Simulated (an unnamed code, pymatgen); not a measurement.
# Zn3Br: diffraction from a script

Aim: the powder lines of Zn3Br, from the structure by a short script. The structure is made up (other elements in a known structure type) and was relaxed with DFT (r2SCAN) in that symmetry; it need not be stable.

Library: pymatgen 2026.9.24; kinematic powder X-ray diffraction, neutral independent atoms without anomalous dispersion, Lorentz-polarisation factor of an unpolarised beam without monochromator. For the neutron runs: kinematic powder neutron diffraction, constant wavelength, bound coherent scattering lengths of natural elements, Lorentz factor 1/(sin² θ cos θ), nuclear scattering alone.

## Run 1: Cu Kα (mean) X-rays, λ = 1.54184 Å

sample.cif:

```cif
data_sample
_cell_length_a 4.32983
_cell_length_b 4.32983
_cell_length_c 4.32983
_cell_angle_alpha 90.0000
_cell_angle_beta 90.0000
_cell_angle_gamma 90.0000
_space_group_name_H-M_alt 'Pm-3m'
_space_group_IT_number 221
loop_
_space_group_symop_operation_xyz
  'x,y,z'
  '-x,-y,-z'
  '-y,x,z'
  'y,-x,-z'
  '-x,-y,z'
  'x,y,-z'
  'y,-x,z'
  '-y,x,-z'
  'x,-y,-z'
  '-x,y,z'
  '-y,-x,-z'
  'y,x,z'
  '-x,y,-z'
  'x,-y,z'
  'y,x,-z'
  '-y,-x,z'
  'z,x,y'
  '-z,-x,-y'
  'z,-y,x'
  '-z,y,-x'
  'z,-x,-y'
  '-z,x,y'
  'z,y,-x'
  '-z,-y,x'
  '-z,x,-y'
  'z,-x,y'
  '-z,-y,-x'
  'z,y,x'
  '-z,-x,y'
  'z,x,-y'
  '-z,y,x'
  'z,-y,-x'
  'y,z,x'
  '-y,-z,-x'
  'x,z,-y'
  '-x,-z,y'
  '-y,z,-x'
  'y,-z,x'
  '-x,z,y'
  'x,-z,-y'
  '-y,-z,x'
  'y,z,-x'
  '-x,-z,-y'
  'x,z,y'
  'y,-z,-x'
  '-y,z,x'
  'x,-z,y'
  '-x,z,-y'
loop_
_atom_site_label
_atom_site_type_symbol
_atom_site_fract_x
_atom_site_fract_y
_atom_site_fract_z
_atom_site_occupancy
  Br1 Br 0.000000 0.000000 0.000000 1
  Zn1 Zn 0.500000 0.500000 0.000000 1
```

File run.py:

```python
from pymatgen.analysis.diffraction.xrd import XRDCalculator
from pymatgen.core import Structure

s = Structure.from_file("sample.cif")
print(s.composition.formula, "|", len(s), "sites | density %.3f g/cm^3" % s.density)
calc = XRDCalculator(wavelength="CuKa", debye_waller_factors={"Br": 1.1, "Zn": 1.05})
pat = calc.get_pattern(s, two_theta_range=(0, 80))
from math import pi
print("  2theta        Q        d        I  hkl")
for tt, d, i, hkls in zip(pat.x, pat.d_hkls, pat.y, pat.hkls):
    if i >= 1:
        print(f"{tt:8.3f} {2 * pi / d:8.4f} {d:8.4f} {i:8.2f}  " + " ".join("(" + " ".join(map(str, h["hkl"])) + ")x%d" % h["multiplicity"] for h in hkls))
```

```console
$ python run.py
```

```text
Zn3 Br1 | 4 sites | density 5.649 g/cm^3
  2theta        Q        d        I  hkl
  35.924   2.5134   2.4998   100.00  (1 1 1)x8
  41.721   2.9023   2.1649    47.55  (2 0 0)x6
  60.477   4.1044   1.5308    26.96  (2 2 0)x12
  72.388   4.8129   1.3055    28.26  (3 1 1)x24
  76.162   5.0269   1.2499     7.89  (2 2 2)x8
```

Run time: 1.4 s on 4 threads of AMD EPYC 7B13 (Zen 3), with other jobs on the host, peak memory 0.16 GiB.

5 lines are printed; the strongest is 111 at 35.92° (d = 2.500 Å).

## Run 2: neutrons of λ = 1.5402 Å

run.py:

```python
from pymatgen.analysis.diffraction.neutron import NDCalculator
from pymatgen.core import Lattice, Structure

s = Structure.from_spacegroup(
    "Pm-3m", Lattice.cubic(4.32983),
    ["Br", "Zn"],
    [[0, 0, 0],
     [0.5, 0.5, 0]], tol=1e-3)
print(s.composition.formula, "|", len(s), "sites | density %.3f g/cm^3" % s.density)
calc = NDCalculator(wavelength=1.5402, debye_waller_factors={"Br": 0.37, "Zn": 0.31})
pat = calc.get_pattern(s, two_theta_range=(5, 80))
rows = sorted(zip(pat.y, pat.x, pat.d_hkls, pat.hkls), key=lambda r: -r[0])[:25]
print("the strongest lines\n     I   2theta       d  hkl")
for i, tt, d, hkls in rows:
    print("%6.1f %8.3f %7.4f  " % (i, tt, d) + " ".join("(" + " ".join(map(str, h["hkl"])) + ")x%d" % h["multiplicity"] for h in hkls))
```

```console
$ python run.py
```

```text
Zn3 Br1 | 4 sites | density 5.649 g/cm^3
the strongest lines
     I   2theta       d  hkl
 100.0   35.885  2.4998  (1 1 1)x8
  89.9   72.299  1.3055  (3 1 1)x24
  59.3   60.406  1.5308  (2 2 0)x12
  56.8   41.675  2.1649  (2 0 0)x6
  27.9   76.067  1.2499  (2 2 2)x8
   0.5   20.490  4.3298  (1 0 0)x6
   0.5   29.136  3.0617  (1 1 0)x12
   0.4   46.870  1.9364  (2 1 0)x24
   0.3   51.655  1.7676  (2 1 1)x24
   0.3   64.495  1.4433  (3 0 0)x6 (2 2 1)x24
   0.2   68.449  1.3692  (3 1 0)x24
   0.2   79.775  1.2009  (3 2 0)x24
```

It took 1.4 s on 4 threads of AMD EPYC 7B13 (Zen 3), with other jobs on the host, peak memory 0.16 GiB.

12 lines are printed; the strongest is 111 at 35.88° (d = 2.500 Å).

**Reading.** The cell of run 1 is cubic, Pm-3m. In the true structure no condition holds for general hkl: the lattice is primitive. The space group sets no further condition on zones or rows. Absences alone leave P23, Pm-3, P432, P-43m and Pm-3m; intensities must choose among them. Among the listed lines only 111 and 311 break h+k+l=2n, so the primitive lattice rests on few lines. The listed lines don't settle it: they also obey conditions that the true group lacks (for one, hkl: h, k, l all odd or all even), since the lines that break them are weak, overlapped or out of range. Groups such as F23, Fm-3, F432, F-43m, Fm-3m, Pn-3, Pn-3m and Pa-3, each with conditions of its own, can't be excluded from this list. The lines of run 1 alone also index on a smaller cell.

[Logs are printed without paths, hosts, clocks, repeated set-up lines and the standing remarks that a program may print on its own settings, such as how far it seeks lower states.]

[A formula made up here can match a known compound.]
